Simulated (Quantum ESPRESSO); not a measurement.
# Energy and gap at +3 % biaxial strain: 1T-CaCl2, 1 layer

Method. Quantum ESPRESSO 7.5 driven by ASE, PBE, GBRV ultrasoft, ESM (bc1); atomic heights clamped; cell area 14.752 Å² at zero strain.

```tsv
strain (%)	energy (meV a cell)	gap on the mesh (eV)
−3	45.43	5.833
−1.5	11.05	5.822
0	0.00	5.802
+1.5	9.89	5.773
```

One more run was made and is withheld. What are energy and gap at +3 %, and how stiff is the sheet?

**Fit.** About zero, E'' = (11.05 + 9.89 − 2 × 0.00)/1.5² = 9.31 meV per %² and E' = (9.89 − 11.05)/3 = −0.39 meV per %. With E = A K ε², where K = (C11 + C22)/2 + C12 (C11 + C12 for a hexagonal sheet), K = 9.31 × 10/(2 × 14.752) × 16.02 = 51 N/m. The parabola gives E(+3 %) = 0.00 + 3 × (−0.39) + 4.5 × 9.31 = 40.7 meV. Continuing the last slope, the gap is 2 × 5.773 − 5.802 = 5.744 eV.

What the calculation gave: E = 38.5 meV and the gap 5.735 eV. The parabola misses by +2.2 meV, too high, since bonds soften under tension. The gap's line misses by +0.009 eV.

Caveats: Clamped heights stiffen sheets with several planes. Semilocal gap, no spin-orbit coupling.

Measured cost: 7.1 min on 2 MPI ranks of Arm Neoverse V1, shared host (Quantum ESPRESSO, whole script of 5 runs, PBE, CaCl2, k-mesh 12×12×1, cutoff 40 Ry).

[Logs are printed without paths, hosts, clocks, repeated set-up lines and the standing remarks that a program may print on its own settings, such as how far it seeks lower states.]
